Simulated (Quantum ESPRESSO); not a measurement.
# Magnetic state of CrO2 from several starts, part 2 of 3

Does CrO2 prefer parallel or opposed moments?

Quantum ESPRESSO 7.5; PBE with U = 3.5 eV on Cr d (ortho-atomic projectors); plane waves with GBRV 1.5 PBE potentials, no spin-orbit coupling.

So far, absolute magnetization (μB): step 2 (run 1, typed as ferro ++) 5.98.

### Step 3. Start 2: antiferro +−

Input file pw.in:

```
&CONTROL
  calculation = 'scf'
  prefix = 'pwscf'
  outdir = './tmp'
  pseudo_dir = './pseudo'
  disk_io = 'nowf'
/
&SYSTEM
  ibrav = 0
  celldm(1) = 8
  nat = 6
  ntyp = 3
  ecutwfc = 40
  ecutrho = 280
  nbnd = 36
  occupations = 'smearing'
  smearing = 'fd'
  degauss = 0.00734986
  nspin = 2
  starting_magnetization(1) = 0.2143
  starting_magnetization(2) = -0.2143
  starting_magnetization(3) = 0
/
&ELECTRONS
  conv_thr = 1.2d-08
  electron_maxstep = 150
  mixing_beta = 0.3
/
ATOMIC_SPECIES
Cr1    51.9961 cr_pbe_v1.5.uspp.F.UPF
Cr2    51.9961 cr_pbe_v1.5.uspp.F.UPF
O      15.9990 o_pbe_v1.2.uspp.F.UPF
CELL_PARAMETERS alat
   1.0443098996213    0.0000000000000    0.0000000000000
   0.0000000000000    1.0443098996213    0.0000000000000
   0.0000000000000    0.0000000000000    0.6890413881917
ATOMIC_POSITIONS crystal
Cr1     0.0000000000    0.0000000000    0.0000000000
Cr2     0.5000000000    0.5000000000    0.5000000000
O       0.3010000000    0.3010000000    0.0000000000
O       0.1990000000    0.8010000000    0.5000000000
O       0.6990000000    0.6990000000    0.0000000000
O       0.8010000000    0.1990000000    0.5000000000
K_POINTS automatic
8 8 10 0 0 0
HUBBARD {ortho-atomic}
U Cr1-3d 3.5000
U Cr2-3d 3.5000
```

Run with:

```sh
OMP_NUM_THREADS=1 mpirun -n 8 pw.x -nk 8 -in pw.in > pw.out
```

The log of the run:

```text
[banner, memory and clock lines left out]
Program PWSCF v.7.5 starts

     Message from routine setup:
     using ibrav=0 with symmetry is DISCOURAGED, use correct ibrav instead

     bravais-lattice index     =            0
     lattice parameter (alat)  =       8.0000  a.u.
     unit-cell volume          =     384.7460 (a.u.)^3
     number of atoms/cell      =            6
     number of atomic types    =            3
     number of electrons       =        52.00
     number of Kohn-Sham states=           36
     kinetic-energy cutoff     =      40.0000  Ry
     charge density cutoff     =     280.0000  Ry
     scf convergence threshold =      1.2E-08
     mixing beta               =       0.3000
     number of iterations used =            8  plain     mixing
     Exchange-correlation= SLA  PW   PBE  PBE
                           (   1   4   3   4   0   0   0)
     Hubbard projectors: ortho-atomic
     Hubbard parameters of DFT+U (Dudarev formulation) in eV:
     U(Cr1-3d) =  3.5000
     U(Cr2-3d) =  3.5000

     Internal variables: lda_plus_u =T, lda_plus_u_kind = 0

     Internal variables: orbital_resolved =F, hub_pot_fix =F, apply_U = F

     celldm(1)=   8.000000  celldm(2)=   0.000000  celldm(3)=   0.000000
     celldm(4)=   0.000000  celldm(5)=   0.000000  celldm(6)=   0.000000

     crystal axes: (cart. coord. in units of alat)
               a(1) = (   1.044310   0.000000   0.000000 )
               a(2) = (   0.000000   1.044310   0.000000 )
               a(3) = (   0.000000   0.000000   0.689041 )

     reciprocal axes: (cart. coord. in units 2 pi/alat)
               b(1) = (  0.957570  0.000000  0.000000 )
               b(2) = (  0.000000  0.957570  0.000000 )
               b(3) = (  0.000000  0.000000  1.451292 )

     PseudoPot. # 1 for Cr read from file:
     cr_pbe_v1.5.uspp.F.UPF
     Pseudo is Ultrasoft + core correction, Zval = 14.0

     PseudoPot. # 2 for Cr read from file:
     cr_pbe_v1.5.uspp.F.UPF
     Pseudo is Ultrasoft + core correction, Zval = 14.0

     PseudoPot. # 3 for O  read from file:
     o_pbe_v1.2.uspp.F.UPF
     Pseudo is Ultrasoft + core correction, Zval =  6.0

     atomic species   valence    mass     pseudopotential
     Cr1              14.00    51.99610     Cr( 1.00)
     Cr2              14.00    51.99610     Cr( 1.00)
     O                 6.00    15.99900     O ( 1.00)

     Starting magnetic structure
     atomic species   magnetization
     Cr1             0.214
     Cr2            -0.214
     O               0.000

      8 Sym. Ops., with inversion, found

   Cartesian axes

     site n.     atom                  positions (alat units)
         1        Cr1    tau(   1) = (   0.0000000   0.0000000   0.0000000  )
         2        Cr2    tau(   2) = (   0.5221549   0.5221549   0.3445207  )
         3        O      tau(   3) = (   0.3143373   0.3143373   0.0000000  )
         4        O      tau(   4) = (   0.2078177   0.8364922   0.3445207  )
         5        O      tau(   5) = (   0.7299726   0.7299726   0.0000000  )
         6        O      tau(   6) = (   0.8364922   0.2078177   0.3445207  )

     number of k points=   126  Fermi-Dirac smearing, width (Ry)=  0.0073

     Number of k-points >= 100: set verbosity='high' to print them.

     Dense  grid:    30497 G-vectors     FFT dimensions: (  45,  45,  30)

     Smooth grid:    13155 G-vectors     FFT dimensions: (  36,  36,  24)

     Check: negative core charge=   -0.000008
     Generating pointlists ...
     new r_m :   0.1834 (alat units)  1.4670 (a.u.) for type    1
     new r_m :   0.1834 (alat units)  1.4670 (a.u.) for type    2
     new r_m :   0.1834 (alat units)  1.4670 (a.u.) for type    3

     Initial potential from superposition of free atoms

     starting charge      50.0000, renormalised to      52.0000

     negative rho (up, down):  1.279E-03 8.236E-04

     STARTING HUBBARD OCCUPATIONS:

     =================== HUBBARD OCCUPATIONS ===================
     ------------------------ ATOM    1 ------------------------
     Tr[ns(  1)] (up, down, total) =   3.40000  0.00000  3.40000
     Atomic magnetic moment for atom   1 =   3.40000
     [... lines left out ...]
     ------------------------ ATOM    2 ------------------------
     Tr[ns(  2)] (up, down, total) =   0.00000  3.40000  3.40000
     Atomic magnetic moment for atom   2 =  -3.40000
     [... lines left out ...]
     Number of occupied Hubbard levels =    6.8000

     Atomic wfc used for Hubbard projectors are orthogonalized

     Starting wfcs are   36 randomized atomic wfcs

     Self-consistent Calculation

     iteration #  1     ecut=    40.00 Ry     beta= 0.30
     Davidson diagonalization with overlap
     ethr =  1.00E-02,  avg # of iterations =  5.4

     =================== HUBBARD OCCUPATIONS ===================
     ------------------------ ATOM    1 ------------------------
     Tr[ns(  1)] (up, down, total) =   2.49012  0.40408  2.89420
     Atomic magnetic moment for atom   1 =   2.08604
     [... lines left out ...]
     ------------------------ ATOM    2 ------------------------
     Tr[ns(  2)] (up, down, total) =   0.40409  2.48990  2.89399
     Atomic magnetic moment for atom   2 =  -2.08581
     [... lines left out ...]
     Number of occupied Hubbard levels =    5.7882

     negative rho (up, down):  2.233E-03 1.331E-03

     total energy              =    -479.16412179 Ry
     estimated scf accuracy    <       3.57602508 Ry

     total magnetization       =     0.00 Bohr mag/cell
     absolute magnetization    =     4.36 Bohr mag/cell

     iteration #  2     ecut=    40.00 Ry     beta= 0.30
     Davidson diagonalization with overlap
     ethr =  6.88E-03,  avg # of iterations =  2.0

     negative rho (up, down):  2.407E-03 1.491E-03

     total energy              =    -479.79461738 Ry
     estimated scf accuracy    <       1.04033939 Ry

     total magnetization       =    -0.00 Bohr mag/cell
     absolute magnetization    =     5.45 Bohr mag/cell

     [... further iterations left out ...]

     iteration # 18     ecut=    40.00 Ry     beta= 0.30
     Davidson diagonalization with overlap
     ethr =  4.89E-10,  avg # of iterations =  2.0

     negative rho (up, down):  4.011E-03 2.296E-03

     total energy              =    -480.01307964 Ry
     estimated scf accuracy    <       0.00000016 Ry

     total magnetization       =     0.00 Bohr mag/cell
     absolute magnetization    =     4.47 Bohr mag/cell

     iteration # 19     ecut=    40.00 Ry     beta= 0.30
     Davidson diagonalization with overlap
     ethr =  3.17E-10,  avg # of iterations =  2.0

     negative rho (up, down):  4.011E-03 2.296E-03

     Magnetic moment per site  (integrated on atomic sphere of radius R)
     atom   1 (R=0.183)  charge= 10.5066  magn=  1.7399
     atom   2 (R=0.183)  charge= 10.5087  magn= -1.7401
     atom   3 (R=0.183)  charge=  5.2462  magn= -0.0113
     atom   4 (R=0.183)  charge=  5.2448  magn=  0.0112
     atom   5 (R=0.183)  charge=  5.2462  magn= -0.0113
     atom   6 (R=0.183)  charge=  5.2448  magn=  0.0112

     End of self-consistent calculation

     =================== HUBBARD OCCUPATIONS ===================
     ------------------------ ATOM    1 ------------------------
     Tr[ns(  1)] (up, down, total) =   3.06789  0.92832  3.99621
     Atomic magnetic moment for atom   1 =   2.13956
     [... lines left out ...]
     ------------------------ ATOM    2 ------------------------
     Tr[ns(  2)] (up, down, total) =   0.92845  3.06773  3.99617
     Atomic magnetic moment for atom   2 =  -2.13928
     [... lines left out ...]
     Number of occupied Hubbard levels =    7.9924

     Number of k-points >= 100: set verbosity='high' to print the bands.

     the Fermi energy is    10.3880 ev

!    total energy              =    -480.01307992 Ry
     estimated scf accuracy    <          6.0E-09 Ry
     smearing contrib. (-TS)   =      -0.00232595 Ry
     internal energy E=F+TS    =    -480.01075397 Ry

     The total energy is F=E-TS. E is the sum of the following terms:
     one-electron contribution =    -202.17213921 Ry
     hartree contribution      =     127.44862618 Ry
     xc contribution           =     -74.02384113 Ry
     ewald contribution        =    -331.63635336 Ry
     Hubbard energy            =       0.37295355 Ry

     total magnetization       =     0.00 Bohr mag/cell
     absolute magnetization    =     4.47 Bohr mag/cell

     convergence has been achieved in  19 iterations
```

Wall time 1.8 min (8 MPI ranks of Arm Neoverse N1, shared host); peak memory 0.92 GiB.

Spin moment in the atom's sphere by atom:

```
atom  spin moment in the atom's sphere (μB)
 Cr1                                   1.74
 Cr2                                  -1.74
  O3                                  -0.01
  O4                                   0.01
  O5                                  -0.01
  O6                                   0.01
```

This step gave:

| Item | Value |
| --- | --- |
| smearing term TS | 0.03165 eV |
| magnetization | 0 μB |
| absolute magnetization | 4.469 μB |
| final state | antiferromagnetic |

Spin density in the ab plane at fractional z = 0.000, with atoms of Cr and O within 0.2 Å of it.

Ten even steps from '_' (-0.1 e/Å³) to '@' (2.6 e/Å³), each cell a mean:
```
@@**..__________________..--
----..____________________..
....________________________
____________________________
____________________________
____________________________
____________________________
____________________________
____________________________
____________________________
____________________________
________________________....
::____________________..--**
##::__________________..--@@
```
Columns run along a (4.4 Å), rows up along b (4.4 Å). Atoms in or near the plane, at fractional coordinates: Cr at (0.00, 0.00), O at (0.30, 0.30), O at (0.70, 0.70).

Valence density in the ab plane at fractional z = 0.000, with atoms of Cr and O within 0.2 Å of it. It is the smooth field of the valence electrons, not physical close to the nuclei.

Ten even steps from '_' (0 e/Å³) to '@' (12 e/Å³), each cell a mean:
```
@@##..__________________--@@
==::____________________..--
________________..::::..____
________________::++==::____
________________::++++::____
________________..::::..____
____________________________
________..__________________
____..::--::________________
____..==++--..______________
____..--==::________________
..____......______________..
##--____________________::##
####..__________________==@@
```
Columns run along a (4.4 Å), rows up along b (4.4 Å). Atoms in or near the plane, at fractional coordinates: Cr at (0.00, 0.00), O at (0.30, 0.30), O at (0.70, 0.70).

### Step 4. Run 3 (antiferro q=(0,1/2,0) +−+−)

This order needs a doubled cell of 12 atoms. The wavevector q is in fractions of the reciprocal vectors of the crystal's primitive cell, as the cells of these inputs are built from it; moments change sign between cells as cos(2π q·R).

Input file pw.in:

```
&CONTROL
  calculation = 'scf'
  prefix = 'pwscf'
  outdir = './tmp'
  pseudo_dir = './pseudo'
  disk_io = 'nowf'
/
&SYSTEM
  ibrav = 0
  celldm(1) = 8
  nat = 12
  ntyp = 3
  ecutwfc = 40
  ecutrho = 280
  nbnd = 68
  occupations = 'smearing'
  smearing = 'fd'
  degauss = 0.00734986
  nspin = 2
  starting_magnetization(1) = 0.2143
  starting_magnetization(2) = -0.2143
  starting_magnetization(3) = 0
/
&ELECTRONS
  conv_thr = 2.4d-08
  electron_maxstep = 150
  mixing_beta = 0.3
/
ATOMIC_SPECIES
Cr1    51.9961 cr_pbe_v1.5.uspp.F.UPF
Cr2    51.9961 cr_pbe_v1.5.uspp.F.UPF
O      15.9990 o_pbe_v1.2.uspp.F.UPF
CELL_PARAMETERS alat
   1.0443098996213    0.0000000000000    0.0000000000000
   0.0000000000000    2.0886197992426    0.0000000000000
   0.0000000000000    0.0000000000000    0.6890413881917
ATOMIC_POSITIONS crystal
Cr1     0.0000000000    0.0000000000    0.0000000000
Cr2     0.0000000000    0.5000000000    0.0000000000
Cr1     0.5000000000    0.2500000000    0.5000000000
Cr2     0.5000000000    0.7500000000    0.5000000000
O       0.3010000000    0.1505000000    0.0000000000
O       0.3010000000    0.6505000000    0.0000000000
O       0.1990000000    0.4005000000    0.5000000000
O       0.1990000000    0.9005000000    0.5000000000
O       0.6990000000    0.3495000000    0.0000000000
O       0.6990000000    0.8495000000    0.0000000000
O       0.8010000000    0.0995000000    0.5000000000
O       0.8010000000    0.5995000000    0.5000000000
K_POINTS automatic
8 4 10 0 0 0
HUBBARD {ortho-atomic}
U Cr1-3d 3.5000
U Cr2-3d 3.5000
```

The log of the run:

```text
     [... lines left out ...]
Program PWSCF v.7.5 starts
     [... lines left out ...]
     number of atoms/cell      =           12
     [... lines left out ...]
     number of electrons       =       104.00
     number of Kohn-Sham states=           68
     kinetic-energy cutoff     =      40.0000  Ry
     charge density cutoff     =     280.0000  Ry
     scf convergence threshold =      2.4E-08
     [... lines left out ...]
      4 Sym. Ops. (no inversion) found ( 2 have fractional translation)
     [... lines left out ...]
     number of k points=    90  Fermi-Dirac smearing, width (Ry)=  0.0073
     [... lines left out ...]
     iteration # 20     ecut=    40.00 Ry     beta= 0.30
     [... lines left out ...]
     Magnetic moment per site  (integrated on atomic sphere of radius R)
     atom   1 (R=0.183)  charge= 10.5254  magn=  1.9079
     atom   2 (R=0.183)  charge= 10.5253  magn= -1.9079
     atom   3 (R=0.183)  charge= 10.5254  magn=  1.9079
     atom   4 (R=0.183)  charge= 10.5253  magn= -1.9079
     atom   5 (R=0.183)  charge=  5.2295  magn= -0.2292
     atom   6 (R=0.183)  charge=  5.2295  magn=  0.2292
     atom   7 (R=0.183)  charge=  5.2486  magn=  0.0193
     atom   8 (R=0.183)  charge=  5.2486  magn= -0.0193
     atom   9 (R=0.183)  charge=  5.2486  magn= -0.0193
     atom  10 (R=0.183)  charge=  5.2486  magn=  0.0193
     atom  11 (R=0.183)  charge=  5.2295  magn= -0.2292
     atom  12 (R=0.183)  charge=  5.2295  magn=  0.2292
     [... lines left out ...]
     Tr[ns(  1)] (up, down, total) =   3.20577  0.82435  4.03013
     [... lines left out ...]
     Tr[ns(  2)] (up, down, total) =   0.82435  3.20575  4.03009
     [... lines left out ...]
     Tr[ns(  3)] (up, down, total) =   3.20577  0.82435  4.03013
     [... lines left out ...]
     Tr[ns(  4)] (up, down, total) =   0.82435  3.20575  4.03009
     [... lines left out ...]
     the Fermi energy is    10.1959 ev
!    total energy              =    -960.05929140 Ry
     estimated scf accuracy    <       0.00000002 Ry
     smearing contrib. (-TS)   =      -0.00485242 Ry
     [... lines left out ...]
     total magnetization       =     0.00 Bohr mag/cell
     absolute magnetization    =    10.72 Bohr mag/cell
     convergence has been achieved in  20 iterations
```

Wall time 6.5 min (8 MPI ranks); peak memory 1.8 GiB; 51 min of CPU time.

Spin moment in the atom's sphere by atom:

```
atom  spin moment in the atom's sphere (μB)
 Cr1                                   1.91
 Cr2                                  -1.91
 Cr3                                   1.91
 Cr4                                  -1.91
  O5                                  -0.23
  O6                                   0.23
  O7                                   0.02
  O8                                  -0.02
  O9                                  -0.02
 O10                                   0.02
 O11                                  -0.23
 O12                                   0.23
```

Read from the output:

```yaml
smearing_term_ts: 0.06602 eV
magnetization: 0 μB
absolute_magnetization: 10.72 μB
final_state: antiferromagnetic
```

### Step 5. Run 4 (antiferro q=(0,0,1/2) +−+−)

The cell is doubled to 12 atoms to hold this order.

Input file pw.in:

```
&CONTROL
  calculation = 'scf'
  prefix = 'pwscf'
  outdir = './tmp'
  pseudo_dir = './pseudo'
  disk_io = 'nowf'
/
&SYSTEM
  ibrav = 0
  celldm(1) = 8
  nat = 12
  ntyp = 3
  ecutwfc = 40
  ecutrho = 280
  nbnd = 68
  occupations = 'smearing'
  smearing = 'fd'
  degauss = 0.00734986
  nspin = 2
  starting_magnetization(1) = 0.2143
  starting_magnetization(2) = -0.2143
  starting_magnetization(3) = 0
/
&ELECTRONS
  conv_thr = 2.4d-08
  electron_maxstep = 150
  mixing_beta = 0.3
/
ATOMIC_SPECIES
Cr1    51.9961 cr_pbe_v1.5.uspp.F.UPF
Cr2    51.9961 cr_pbe_v1.5.uspp.F.UPF
O      15.9990 o_pbe_v1.2.uspp.F.UPF
CELL_PARAMETERS alat
   1.0443098996213    0.0000000000000    0.0000000000000
   0.0000000000000    1.0443098996213    0.0000000000000
   0.0000000000000    0.0000000000000    1.3780827763833
ATOMIC_POSITIONS crystal
Cr1     0.0000000000    0.0000000000    0.0000000000
Cr2     0.0000000000    0.0000000000    0.5000000000
Cr1     0.5000000000    0.5000000000    0.2500000000
Cr2     0.5000000000    0.5000000000    0.7500000000
O       0.3010000000    0.3010000000    0.0000000000
O       0.3010000000    0.3010000000    0.5000000000
O       0.1990000000    0.8010000000    0.2500000000
O       0.1990000000    0.8010000000    0.7500000000
O       0.6990000000    0.6990000000    0.0000000000
O       0.6990000000    0.6990000000    0.5000000000
O       0.8010000000    0.1990000000    0.2500000000
O       0.8010000000    0.1990000000    0.7500000000
K_POINTS automatic
8 8 5 0 0 0
HUBBARD {ortho-atomic}
U Cr1-3d 3.5000
U Cr2-3d 3.5000
```

The log of the run:

```text
     [... lines left out ...]
Program PWSCF v.7.5 starts
     [... lines left out ...]
     number of atoms/cell      =           12
     [... lines left out ...]
     number of electrons       =       104.00
     number of Kohn-Sham states=           68
     kinetic-energy cutoff     =      40.0000  Ry
     charge density cutoff     =     280.0000  Ry
     scf convergence threshold =      2.4E-08
     [... lines left out ...]
      8 Sym. Ops. (no inversion) found ( 4 have fractional translation)
     [... lines left out ...]
     number of k points=    45  Fermi-Dirac smearing, width (Ry)=  0.0073
     [... lines left out ...]
     iteration # 17     ecut=    40.00 Ry     beta= 0.30
     [... lines left out ...]
     Magnetic moment per site  (integrated on atomic sphere of radius R)
     atom   1 (R=0.183)  charge= 10.5139  magn=  1.8196
     atom   2 (R=0.183)  charge= 10.5139  magn= -1.8196
     atom   3 (R=0.183)  charge= 10.5139  magn=  1.8196
     atom   4 (R=0.183)  charge= 10.5139  magn= -1.8196
     atom   5 (R=0.183)  charge=  5.2434  magn= -0.0889
     atom   6 (R=0.183)  charge=  5.2434  magn=  0.0889
     atom   7 (R=0.183)  charge=  5.2434  magn= -0.0889
     atom   8 (R=0.183)  charge=  5.2434  magn=  0.0889
     atom   9 (R=0.183)  charge=  5.2434  magn= -0.0889
     atom  10 (R=0.183)  charge=  5.2434  magn=  0.0889
     atom  11 (R=0.183)  charge=  5.2434  magn= -0.0889
     atom  12 (R=0.183)  charge=  5.2434  magn=  0.0889
     [... lines left out ...]
     Tr[ns(  1)] (up, down, total) =   3.13285  0.87525  4.00810
     [... lines left out ...]
     Tr[ns(  2)] (up, down, total) =   0.87530  3.13284  4.00814
     [... lines left out ...]
     Tr[ns(  3)] (up, down, total) =   3.13285  0.87525  4.00810
     [... lines left out ...]
     Tr[ns(  4)] (up, down, total) =   0.87530  3.13284  4.00814
     [... lines left out ...]
     the Fermi energy is    10.1892 ev
!    total energy              =    -960.04303065 Ry
     estimated scf accuracy    <       0.00000002 Ry
     smearing contrib. (-TS)   =      -0.00395156 Ry
     [... lines left out ...]
     total magnetization       =    -0.00 Bohr mag/cell
     absolute magnetization    =     9.92 Bohr mag/cell
     convergence has been achieved in  17 iterations
```

It took 3 min on 8 MPI ranks; peak memory 1.4 GiB; 23 min of CPU time.

Read from the output:

```
smearing term TS       : 0.05376 eV
magnetization          : 0 μB
absolute magnetization : 9.925 μB
final state            : antiferromagnetic
largest moment         : 1.820 μB
```

(Part 2 of 3 ends here.)

[Logs and program files are shortened in this print: banners, set-up blocks, solver, clock and traceback lines can be left out without a mark of their own.]

[Logs are printed without paths, hosts, clocks, repeated set-up lines and the standing remarks that a program may print on its own settings, such as how far it seeks lower states.]

[Hosts, paths, dates, database ids (printed as entryN), source tags and the programs' standing remarks are cut or masked in the printed files.]

[Where a cell is said to come from a database of computed structures, the database is the Materials Project.]
